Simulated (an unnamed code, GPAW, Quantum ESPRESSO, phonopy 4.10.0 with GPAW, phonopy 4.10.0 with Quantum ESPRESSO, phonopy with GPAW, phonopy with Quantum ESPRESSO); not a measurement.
# KZr (Pm-3m): converging finite-displacement phonons

Aim: how the phonons of KZr (Pm-3m) from displaced cells move with one setting.

Method: DFT LDA, scalar-relativistic, plane waves, JTH PAW pseudopotentials (first level), in Quantum ESPRESSO 7.5.

Report form: the programs' logs are mostly left out.

The structure was built from a prototype and need not be the compound's stable phase.

## 1. Set-up

The structure is cubic, space group Pm-3m (No. 221). Conventional cell: a = 4.490 Å, b = 4.490 Å, c = 4.490 Å, α = 90.00°, β = 90.00°, γ = 90.00°. Nearest to K lie 8 Zr at 3.89 Å. Zr has 8 K at 3.89 Å nearest. Farther neighbours are not listed.

Coordinates:

```cif
data_structure
_symmetry_space_group_name_H-M 'Pm-3m'
_symmetry_Int_Tables_number 221
_cell_length_a 4.4903
_cell_length_b 4.4903
_cell_length_c 4.4903
_cell_angle_alpha 90.000
_cell_angle_beta 90.000
_cell_angle_gamma 90.000
_cell_volume 90.54
loop_
_atom_site_label
_atom_site_type_symbol
_atom_site_symmetry_multiplicity
_atom_site_Wyckoff_symbol
_atom_site_fract_x
_atom_site_fract_y
_atom_site_fract_z
_atom_site_occupancy
K1 K 1 a 0.00000 0.00000 0.00000 1
Zr1 Zr 1 b 0.50000 0.50000 0.50000 1
```

## 2. A first look

A cheap run with smearing and empty bands tells whether the crystal has a gap, which sets the smearing width and the k meshes later on.

This step: DFT LDA, scalar-relativistic, plane waves, PAW; PAW set soft_1 (unnamed code).

input.yaml

```yaml
crystal:
  lattice:
    - [4.49026703, 0.0, 0.0]
    - [0.0, 4.49026703, 0.0]
    - [0.0, 0.0, 4.49026703]
  atoms:
    - { symbol: K, position: [0.0, 0.0, 0.0] }
    - { symbol: Zr, position: [0.5, 0.5, 0.5] }
kpoints:
  mp_grid: { grid: [4, 4, 4] }
hamiltonian:
  xc: lda
  pseudopotentials: { kind: paw, paw: { folder: soft_1 }, xc_functional: pbe }
scf:
  occupations: { method: gaussian, width: 0.1 }
output:
  forces: true
  stress: true
  eigenvalues: true
```

On the command line:

```console
> dft run input.yaml --threads 2 --pin off --max-ram 5120MiB --backend cpu --events-out ev --progress --plain --runs-dir out
```

Elapsed: 1 s, on 2 threads of Arm Neoverse V2, shared host; peak memory 0.28 GiB.

Worked out from the results:

- pressure: -5.080 GPa
- volume per atom: 45.27 Å³
- gap on the k-mesh: 0 eV

No gap opens on this mesh, so smearing is kept; the start stands at -5.1 GPa.

## 3. Relaxing the cell, Quantum ESPRESSO LDA

A level has its own equilibrium cell, which is sought here; levels that aren't relaxed below take the first one's cell. Plane waves with JTH PAW potentials: the basis doesn't move with the atoms and converges with the cutoff.

This step: DFT LDA, scalar-relativistic, plane waves, JTH PAW pseudopotentials (Quantum ESPRESSO 7.5).

relax.py

```python
import os
import numpy as np
from ase.io import read, write
from ase.calculators.espresso import Espresso, EspressoProfile
from ase.constraints import FixSymmetry
from ase.optimize import BFGS
from ase.filters import FrechetCellFilter

def calculator(label):
    return Espresso(profile=EspressoProfile(command='mpirun -n 2 pw.x -nk 2', pseudo_dir=os.path.abspath('pseudo')), directory=label,
                    pseudopotentials={'K': 'K.upf', 'Zr': 'Zr.upf'}, kpts=(10, 10, 10),
                    input_data=dict(ecutwfc=54.0, ecutrho=270.0, occupations='smearing', smearing='fd', degauss=0.00735, conv_thr=1e-10,
                                    mixing_beta=0.7, electron_maxstep=200, tprnfor=True, tstress=True))

atoms = read('POSCAR')
atoms.set_constraint(FixSymmetry(atoms, symprec=1e-3))
atoms.calc = calculator('relax')
opt = BFGS(FrechetCellFilter(atoms), trajectory='relax.traj')
if not opt.run(fmax=0.002, steps=80):
    raise RuntimeError('relaxation not converged')
print('cell', atoms.cell.cellpar().round(4), 'volume per atom', round(atoms.get_volume() / len(atoms), 4))
```

POSCAR

```
K  Zr
 1.0000000000000000
     4.4902670300000000    0.0000000000000000    0.0000000000000000
     0.0000000000000000    4.4902670300000000    0.0000000000000000
     0.0000000000000000    0.0000000000000000    4.4902670300000000
 K   Zr 
   1   1
Direct
  0.0000000000000000  0.0000000000000000  0.0000000000000000
  0.5000000000000000  0.5000000000000000  0.5000000000000000
```

On the command line:

```console
> python relax.py
```

The steps of the relaxation:

```tsv
step	energy less that of the first step (eV)	volume (Å³)
1	0.0000	90.53
2	-0.0858	87.80
3	-0.6722	65.05
4	-0.7039	55.79
5	-0.7194	59.17
6	-0.7195	58.90
```

```tsv
cell as run	before	after	change
a (Å)	4.490	3.891	-13.4 %
b (Å)	4.490	3.891	-13.4 %
c (Å)	4.490	3.891	-13.4 %
volume (Å³/atom)	45.27	29.45	-34.9 %
```

The relaxed structure:

```
K Zr
1.0
     3.89079    0.00000    0.00000
     0.00000    3.89079    0.00000
     0.00000    0.00000    3.89079
K Zr
1 1
Direct
  0.00000 0.00000 0.00000
  0.50000 0.50000 0.50000
```

Worked out from the results:

- volume per atom: 29.45 Å³

The cutoff is raised for this step, since the stress converges more slowly than the forces and a low one would shrink the cell.

## 4. Forces on displaced atoms, Quantum ESPRESSO LDA (own cell)

At the zone centre all cells move alike, so single atoms of the unit cell are moved, by 0.02 Å along the few directions that symmetry leaves unlike. A plane-wave run of another program serves as the yardstick of the series.

forces.py

```python
import os
import numpy as np
from ase.io import read, write
from ase.calculators.espresso import Espresso, EspressoProfile
from glob import glob

def calculator(label):
    return Espresso(profile=EspressoProfile(command='mpirun -n 2 pw.x -nk 2', pseudo_dir=os.path.abspath('pseudo')), directory=label,
                    pseudopotentials={'K': 'K.upf', 'Zr': 'Zr.upf'}, kpts=(10, 10, 10),
                    input_data=dict(ecutwfc=40.0, ecutrho=200.0, occupations='smearing', smearing='fd', degauss=0.00735, conv_thr=1e-10,
                                    mixing_beta=0.7, electron_maxstep=200, tprnfor=True, tstress=False))

forces = []
for name in sorted(glob('POSCAR-*')):
    atoms = read(name, format='vasp')
    atoms.calc = calculator(name.replace('POSCAR', 'disp'))
    forces.append(atoms.get_forces())
    print(name, 'energy', round(atoms.get_potential_energy(), 6), 'eV  largest force', round(float(abs(forces[-1]).max()), 5), 'eV/A', flush=True)
np.save('forces.npy', np.array(forces))
```

POSCAR

```
K  Zr
 1.0000000000000000
     3.8907850999999987    0.0000000000000000    0.0000000000000000
     0.0000000000000000    3.8907850999999987    0.0000000000000000
     0.0000000000000000    0.0000000000000000    3.8907850999999987
 K   Zr 
   1   1
Direct
  0.0000000000000000  0.0000000000000000  0.0000000000000000
  0.5000000000000000  0.5000000000000000  0.5000000000000000
```

displace.py

```python
import phonopy
from phonopy.interface.calculator import read_crystal_structure, write_supercells_with_displacements

cell, info = read_crystal_structure('POSCAR', interface_mode='vasp')
ph = phonopy.Phonopy(cell, supercell_matrix=[1, 1, 1], primitive_matrix='P')
ph.generate_displacements(distance=0.02)
write_supercells_with_displacements('vasp', ph.supercell, ph.supercells_with_displacements)
ph.save('phonopy_disp.yaml')
print(len(ph.supercells_with_displacements), 'displaced supercells of', len(ph.supercell), 'atoms')
```

On the command line:

```console
> python displace.py
> python forces.py
```

The largest force component is 0.046 eV/Å. The forces are taken at 40 Ry, well under the cutoff of the relaxation, so they carry a larger basis error.

## 5. From forces to phonons, Quantum ESPRESSO LDA (own cell)

Forces over shifts give the constants, symmetry fills in the rest, and the drift of the forces is removed so that the acoustic modes vanish at Γ.

phonons.py

```python
import numpy as np
import phonopy

ph = phonopy.load('phonopy_disp.yaml', produce_fc=False, is_nac=False)
f = np.load('forces.npy')
ph.forces = f - f.mean(axis=1, keepdims=True)
ph.produce_force_constants()
ph.symmetrize_force_constants()
ph.run_qpoints([[0, 0, 0]])
print('THz', np.round(ph.qpoints.frequencies[0], 3))
ph.set_irreps([0, 0, 0], degeneracy_tolerance=0.05)
ph.show_irreps()
```

On the command line:

```console
> python phonons.py
```

Numbers from this step:

```
highest optical zone-centre mode (no LO-TO term) : 150.8 cm⁻¹
lowest optical zone-centre mode                  : 150.8 cm⁻¹
```

No LO-TO term; unit eigenvectors of the mass-weighted matrix. The modes at Γ (shares of kinetic energy by element, %):

```tsv
mode	frequency (cm⁻¹)	symmetry	K %	Zr %
1	0.0	T1u	30	70
2	0.0	T1u	30	70
3	0.0	T1u	30	70
4	150.8	T1u	70	30
5	150.8	T1u	70	30
6	150.8	T1u	70	30
```

Displacements in mode 4 (150.8 cm⁻¹), the largest set to 1:
```
K1   0.00  0.00  1.00
Zr2  0.00  0.00 -0.43
```

The lowest optical mode at Γ lies at 151 cm⁻¹.

## 6. Forces on displaced atoms, shift 0.02 Å

A small shift can drown in the noise of the forces and a large one picks up anharmonic terms, so the shift is scanned. Plane waves don't move with the atoms and converge with the cutoff; the PAW setups add fixed atomic parts.

This step: DFT LDA, scalar-relativistic, plane waves, GPAW PAW setups (GPAW 26.7.0).

forces.py

```python
import os
import numpy as np
from ase.io import read, write
from gpaw import GPAW, PW, FermiDirac
from glob import glob
from ase.parallel import parprint, world

def calculator(label):
    return GPAW(mode=PW(500), xc='LDA', kpts={'size': (12, 12, 12), 'gamma': True}, occupations=FermiDirac(0.1),
                convergence={'forces': 1e-4, 'density': 1e-7}, maxiter=200, txt=label + '.txt')

forces = []
for name in sorted(glob('POSCAR-*')):
    atoms = read(name, format='vasp')
    atoms.calc = calculator(name.replace('POSCAR', 'disp'))
    forces.append(atoms.get_forces())
    parprint(name, 'energy', round(atoms.get_potential_energy(), 6), 'eV  largest force', round(float(abs(forces[-1]).max()), 5), 'eV/A', flush=True)
if world.rank == 0:
    np.save('forces.npy', np.array(forces))
```

POSCAR is that of step 4.

displace.py is that of step 4.

On the command line:

```console
> python displace.py
> mpirun -n 2 gpaw python forces.py
```

The largest force component is 0.046 eV/Å.

## 7. Force constants by phonopy, shift 0.02 Å

phonons.py is that of step 5.

On the command line:

```console
> python phonons.py
```

The highest optical mode goes from 150.8 cm⁻¹ in the first run to 150.8 cm⁻¹ in the same cell.

## 8. Side by side: Quantum ESPRESSO LDA JTH PAW 40 (own cell) and GPAW LDA 500, shift 0.02 A

Modes are matched by rank at each shared wavevector, so modes of unlike symmetry can be paired where their order differs.

Numbers from this step:

- root-mean-square difference: 0.03 cm⁻¹
- largest difference: 0.03 cm⁻¹

Mode numbers are those of the first run; the acoustic modes at Γ are left out. Frequencies side by side, by row:

```tsv
q (reciprocal lattice)	mode	Quantum ESPRESSO LDA JTH PAW 40 (own cell) (cm⁻¹)	GPAW LDA 500, shift 0.02 A (cm⁻¹)
0 0 0	4	150.8	150.8
0 0 0	5	150.8	150.8
0 0 0	6	150.8	150.8
```

The largest difference on the solved modes is 0.03 cm⁻¹, 0.020 % of the first level's highest frequency.

## 9. Displaced cells, shift 0.001 Å

forces.py is that of step 6.

POSCAR is that of step 6.

Changes to displace.py since step 6:

```diff
@@ -5,3 +5,3 @@
 ph = phonopy.Phonopy(cell, supercell_matrix=[1, 1, 1], primitive_matrix='P')
-ph.generate_displacements(distance=0.02)
+ph.generate_displacements(distance=0.001)
 write_supercells_with_displacements('vasp', ph.supercell, ph.supercells_with_displacements)
```

On the command line:

```console
> python displace.py
> mpirun -n 2 gpaw python forces.py
```

The largest force component is 0.0023 eV/Å; forces this small want a tight SCF.

## 10. From forces to phonons, shift 0.001 Å

phonons.py is that of step 7.

On the command line:

```console
> python phonons.py
```

The highest optical mode goes from 150.8 cm⁻¹ in the first run to 150.8 cm⁻¹ in the same cell.

## 11. Side by side: Quantum ESPRESSO LDA JTH PAW 40 (own cell) and GPAW LDA 500, shift 0.001 A

Modes are paired by rank here, not by symmetry.

Mode numbers are those of the first run; the acoustic modes at Γ are left out. Frequencies side by side, by row:

```tsv
q (reciprocal lattice)	mode	Quantum ESPRESSO LDA JTH PAW 40 (own cell) (cm⁻¹)	GPAW LDA 500, shift 0.001 A (cm⁻¹)
0 0 0	4	150.8	150.8
0 0 0	5	150.8	150.8
0 0 0	6	150.8	150.8
```

The largest difference on the solved modes is 0.03 cm⁻¹, 0.020 % of the first level's highest frequency.

## 12. Displaced cells, shift 0.005 Å

forces.py is that of step 9.

POSCAR is that of step 9.

Changes to displace.py since step 9:

```diff
@@ -5,3 +5,3 @@
 ph = phonopy.Phonopy(cell, supercell_matrix=[1, 1, 1], primitive_matrix='P')
-ph.generate_displacements(distance=0.001)
+ph.generate_displacements(distance=0.005)
 write_supercells_with_displacements('vasp', ph.supercell, ph.supercells_with_displacements)
```

On the command line:

```console
> python displace.py
> mpirun -n 2 gpaw python forces.py
```

The largest force component is 0.011 eV/Å.

## 13. Force constants by phonopy, shift 0.005 Å

phonons.py is that of step 10.

On the command line:

```console
> python phonons.py
```

The highest optical mode goes from 150.8 cm⁻¹ in the first run to 150.8 cm⁻¹ in the same cell.

## 14. Side by side: Quantum ESPRESSO LDA JTH PAW 40 (own cell) and GPAW LDA 500, shift 0.005 A

Mode numbers are those of the first run; the acoustic modes at Γ are left out. Frequencies side by side, by row:

```tsv
q (reciprocal lattice)	mode	Quantum ESPRESSO LDA JTH PAW 40 (own cell) (cm⁻¹)	GPAW LDA 500, shift 0.005 A (cm⁻¹)
0 0 0	4	150.8	150.8
0 0 0	5	150.8	150.8
0 0 0	6	150.8	150.8
```

The largest difference on the solved modes is 0.03 cm⁻¹, 0.020 % of the first level's highest frequency.

## 15. Forces on displaced atoms, shift 0.05 Å

forces.py is that of step 12.

POSCAR is that of step 12.

Changes to displace.py since step 12:

```diff
@@ -5,3 +5,3 @@
 ph = phonopy.Phonopy(cell, supercell_matrix=[1, 1, 1], primitive_matrix='P')
-ph.generate_displacements(distance=0.005)
+ph.generate_displacements(distance=0.05)
 write_supercells_with_displacements('vasp', ph.supercell, ph.supercells_with_displacements)
```

On the command line:

```console
> python displace.py
> mpirun -n 2 gpaw python forces.py
```

The largest force component is 0.11 eV/Å.

## 16. From forces to phonons, shift 0.05 Å

phonons.py is that of step 13.

On the command line:

```console
> python phonons.py
```

The highest optical mode goes from 150.8 cm⁻¹ in the first run to 150.8 cm⁻¹ in the same cell.

## 17. Side by side: Quantum ESPRESSO LDA JTH PAW 40 (own cell) and GPAW LDA 500, shift 0.05 A

Worked out from the results:

```
root-mean-square difference : 0.05 cm⁻¹
largest difference          : 0.05 cm⁻¹
```

Mode numbers are those of the first run; the acoustic modes at Γ are left out. Frequencies side by side, by row:

```tsv
q (reciprocal lattice)	mode	Quantum ESPRESSO LDA JTH PAW 40 (own cell) (cm⁻¹)	GPAW LDA 500, shift 0.05 A (cm⁻¹)
0 0 0	4	150.8	150.8
0 0 0	5	150.8	150.8
0 0 0	6	150.8	150.8
```

The largest difference on the solved modes is 0.05 cm⁻¹, 0.033 % of the first level's highest frequency.

## 18. Displaced cells, shift 0.1 Å

forces.py is that of step 15.

POSCAR is that of step 15.

Changes to displace.py since step 15:

```diff
@@ -5,3 +5,3 @@
 ph = phonopy.Phonopy(cell, supercell_matrix=[1, 1, 1], primitive_matrix='P')
-ph.generate_displacements(distance=0.05)
+ph.generate_displacements(distance=0.1)
 write_supercells_with_displacements('vasp', ph.supercell, ph.supercells_with_displacements)
```

On the command line:

```console
> python displace.py
> mpirun -n 2 gpaw python forces.py
```

The largest force component is 0.23 eV/Å.

## 19. From forces to phonons, shift 0.1 Å

phonons.py is that of step 16.

On the command line:

```console
> python phonons.py
```

The highest optical mode goes from 150.8 cm⁻¹ in the first run to 150.7 cm⁻¹ in the same cell.

## 20. Side by side: Quantum ESPRESSO LDA JTH PAW 40 (own cell) and GPAW LDA 500, shift 0.1 A

Numbers from this step:

```
root-mean-square difference : 0.13 cm⁻¹
largest difference          : 0.13 cm⁻¹
```

Mode numbers are those of the first run; the acoustic modes at Γ are left out. Frequencies side by side, by row:

```tsv
q (reciprocal lattice)	mode	Quantum ESPRESSO LDA JTH PAW 40 (own cell) (cm⁻¹)	GPAW LDA 500, shift 0.1 A (cm⁻¹)
0 0 0	4	150.8	150.7
0 0 0	5	150.8	150.7
0 0 0	6	150.8	150.7
```

The largest difference on the solved modes is 0.13 cm⁻¹, 0.086 % of the first level's highest frequency.

## 21. Forces on displaced atoms, shift 0.2 Å

forces.py is that of step 18.

POSCAR is that of step 18.

Changes to displace.py since step 18:

```diff
@@ -5,3 +5,3 @@
 ph = phonopy.Phonopy(cell, supercell_matrix=[1, 1, 1], primitive_matrix='P')
-ph.generate_displacements(distance=0.1)
+ph.generate_displacements(distance=0.2)
 write_supercells_with_displacements('vasp', ph.supercell, ph.supercells_with_displacements)
```

On the command line:

```console
> python displace.py
> mpirun -n 2 gpaw python forces.py
```

The largest force component is 0.46 eV/Å.

## 22. From forces to phonons, shift 0.2 Å

phonons.py is that of step 19.

On the command line:

```console
> python phonons.py
```

The highest optical mode goes from 150.8 cm⁻¹ in the first run to 150.4 cm⁻¹ in the same cell.

## 23. The two compared: Quantum ESPRESSO LDA JTH PAW 40 (own cell) and GPAW LDA 500, shift 0.2 A

Numbers from this step:

```
root-mean-square difference : 0.46 cm⁻¹
largest difference          : 0.46 cm⁻¹
```

Mode numbers are those of the first run; the acoustic modes at Γ are left out. Frequencies side by side, by row:

```tsv
q (reciprocal lattice)	mode	Quantum ESPRESSO LDA JTH PAW 40 (own cell) (cm⁻¹)	GPAW LDA 500, shift 0.2 A (cm⁻¹)
0 0 0	4	150.8	150.4
0 0 0	5	150.8	150.4
0 0 0	6	150.8	150.4
```

The largest difference on the solved modes is 0.46 cm⁻¹, 0.30 % of the first level's highest frequency.

## 24. All levels side by side

Results are set side by side.

Optical modes at the zone centre, no LO-TO term. Levels:

```tsv
level	volume (Å³/atom)	highest (cm⁻¹)	median (cm⁻¹)	lowest optical (cm⁻¹)	imaginary modes
Quantum ESPRESSO LDA JTH PAW 40 (own cell)	29.45	150.8	150.8	150.8	0
GPAW LDA 500, shift 0.02 A	29.45	150.8	150.8	150.8	0
GPAW LDA 500, shift 0.001 A	29.45	150.8	150.8	150.8	0
GPAW LDA 500, shift 0.005 A	29.45	150.8	150.8	150.8	0
GPAW LDA 500, shift 0.05 A	29.45	150.8	150.8	150.8	0
GPAW LDA 500, shift 0.1 A	29.45	150.7	150.7	150.7	0
GPAW LDA 500, shift 0.2 A	29.45	150.4	150.4	150.4	0
```

The highest mode spans 150.4 to 150.8 cm⁻¹ over the rows.

## 25. Outcome

```yaml
space_group_after_relaxation: Pm-3m
highest_and_lowest_optical_mode_quantum_espresso_lda_jth_paw_40_own_cell: 151 and 151 cm⁻¹
highest_and_lowest_optical_mode_gpaw_lda_500_shift_0p02_a: 151 and 151 cm⁻¹
highest_and_lowest_optical_mode_gpaw_lda_500_shift_0p001_a: 151 and 151 cm⁻¹
highest_and_lowest_optical_mode_gpaw_lda_500_shift_0p005_a: 151 and 151 cm⁻¹
highest_and_lowest_optical_mode_gpaw_lda_500_shift_0p05_a: 151 and 151 cm⁻¹
highest_and_lowest_optical_mode_gpaw_lda_500_shift_0p1_a: 151 and 151 cm⁻¹
highest_and_lowest_optical_mode_gpaw_lda_500_shift_0p2_a: 150 and 150 cm⁻¹
highest_optical_zone_centre_mode_no_lo_to_term_first_level: 150.8 cm⁻¹
```

What this shows: Beside shift 0.02 A, shift 0.001 A, shift 0.005 A, shift 0.05 A, shift 0.1 A and shift 0.2 A hold all modes within the tolerance of 2 cm⁻¹, so every setting tried is enough at that level. Against the plane-wave reference shift 0.02 A misses by 0.020 % of its highest frequency (root mean square), an offset that the series doesn't resolve (program, basis, potentials). With Quantum ESPRESSO LDA the optical modes of KZr at the zone centre lie at 151 cm⁻¹, so it is stable at Γ. No row of the table has an imaginary mode at the zone centre; other wavevectors were not solved. All members share one cell. Only the limit of small shifts gives harmonic frequencies; anharmonic terms grow as the square of the shift, soonest in soft modes. Linewidths and thermal expansion are left out. In a metal the frequencies hang on the k mesh and the smearing, most of all near Kohn anomalies. The runs are without spin polarisation, although the cell has an odd electron count or an open d or f shell, so a magnetic state was not tested. The unnamed code's run uses PAW files made for PBE under another functional. The structure is a hypothetical one, built on a prototype. The electrons are smeared by 0.1 eV in the forces, which acts like an electron temperature; in a metal or semimetal, modes can move by several per cent with it and with the k mesh.

[Host names and launcher messages were left out of these logs when they were recorded.]

[Logs are printed without paths, hosts, clocks, repeated set-up lines and the standing remarks that a program may print on its own settings, such as how far it seeks lower states.]

[Hosts, paths, dates, database ids (printed as entryN), source tags and the programs' standing remarks are cut or masked in the printed files.]
